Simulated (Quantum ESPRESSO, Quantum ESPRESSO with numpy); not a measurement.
# GeBr2 (invented, CdI2 type): electron mobility, acoustic against temperature, fitted and tested on a withheld row

System: GeBr2 (invented, CdI2 type), 1 Ge and 2 Br in the cell, space group P-3m1. Cell as run: a = 3.916, b = 3.916, c = 6.113 Å, angles 90.0, 90.0, 120.0°, 3 atoms. From the study “GeBr2 (invented, CdI2 type): polar coupling, polarons and model mobilities”.

Method: DFT LDA, scalar-relativistic, plane waves, PseudoDojo norm-conserving pseudopotentials (Quantum ESPRESSO 7.5). Settings shared by all rows: cutoff 78 Ry, fixed occupations. The relaxation-time mobilities include in-scattering, computed again from the inputs after a first pass without it. The continuum model cannot tell whether a carrier traps itself on a few atoms, as holes do in many halides and oxides. Two models stand side by side: the polaron model dresses the carrier and counts polar modes alone, while the relaxation-time model keeps the bare mass and adds acoustic and impurity scattering, so their mobilities need not agree. Hellwarth's formula also reads low where kT is well under the phonon energy, by about 3kT/2ħω. These are closed-form models on parabolic, isotropic bands, good for trends.

Models at n = N_ionised = 1e16 cm^-3; no intervalley or optical deformation scattering.

The table, with one value held back:

```
temperature (K)  electron mobility, acoustic (cm²/Vs)
            100                                 32400
            150                                 17700
            200                                 11500
            300                                  6250
            400                                     ?
            500                                  2900
            700                                  1750
```

Q: Fit the rows given and predict the electron mobility, acoustic at temperature = 400 K.

**Law.** Phonon-limited mobilities often follow a power of the temperature over a limited range, a straight line of ln μ against ln T. Only rows from 200 K up are used. In symbols, ln μ = c0 + c1 ln T, with electron mobility, acoustic in cm²/Vs.

**Fit.** Least squares on 4 rows: the means are 5.94195 for ln T and 8.38257 for ln μ; the sums about the means are Sxx = 0.916402 and Sxy = -1.37723. So c1 = Sxy/Sxx = -1.5029 and c0 = 8.38257 − c1 × 5.94195 = 17.312.

```
temperature (K)    ln T    ln μ  computed      fit  computed − fit
            200  5.2983  9.3501     11500  11489.5            10.5
            300  5.7038  8.7403      6250   6246.4             3.6
            500  6.2146  7.9725      2900   2898.9             1.1
            700  6.5511  7.4674      1750   1748.2             1.8
```

The exponent is c1 = -1.5, so μ goes as T^-1.5 over this range. This recovers the T^(−3/2) law that the deformation-potential formula has built in.

**Prediction.** At temperature = 400 K, ln T = 5.9915, the fit gives ln μ = 8.3074, so the law predicts 4053.7 cm²/Vs. The computed value is 4060 cm²/Vs, 6.3 above the prediction (0.2 % of it). The row lies between fitted rows, so this is an interpolation.

Wall times in the study that this comes from, which may hold more runs than are used here (LDA, GeBr2, 3 atoms, cutoff 78 Ry), on shared hosts:

| program | run | k-mesh | dense mesh | hardware | runs | wall time |
| --- | --- | --- | --- | --- | --- | --- |
| Quantum ESPRESSO's pw.x | SCF | 6×6×4 | – | 4 MPI ranks of Arm Neoverse V2 | 1 | 9.1 s |
| Quantum ESPRESSO's pw.x | cell relaxation | 9×9×4 | – | 4 MPI ranks of Arm Neoverse V2 | 1 | 5.5 min |
| Quantum ESPRESSO's pw.x | SCF | 9×9×4 | – | 4 MPI ranks of Arm Neoverse V2 | 1 | 24 s |
| Quantum ESPRESSO's pw.x | states at fixed density | 18×18×8 | 18×18×8 | 4 MPI ranks of Arm Neoverse V2 | 1 | 86 s |
| Quantum ESPRESSO's pw.x | bands at fixed density | – | – | 4 MPI ranks of Arm Neoverse V2 | 10 | 2.7 to 80 s each |
| Quantum ESPRESSO's pw.x | relaxation of atoms | 6×6×4 | – | 4 MPI ranks of Arm Neoverse V2 | 6 | 51 s to 2 min each |
| Quantum ESPRESSO's ph.x | phonons by linear response | 9×9×4 | – | 4 MPI ranks of Arm Neoverse V2 | 1 | 11 min |
| Quantum ESPRESSO's dynmat.x | zone-centre modes, IR and Raman | 9×9×4 | – | 1 thread of Arm Neoverse V2 | 3 | 0.47 s each |

Each time is that of one step. Some steps read the files of earlier runs, which need not all be listed here.

[Launcher and loader lines and one remark on files are left out of these logs.]

[Logs are printed without paths, hosts, clocks, repeated set-up lines and the standing remarks that a program may print on its own settings, such as how far it seeks lower states.]

[Hosts, paths, dates, database ids (printed as entryN), source tags and the programs' standing remarks are cut or masked in the printed files.]
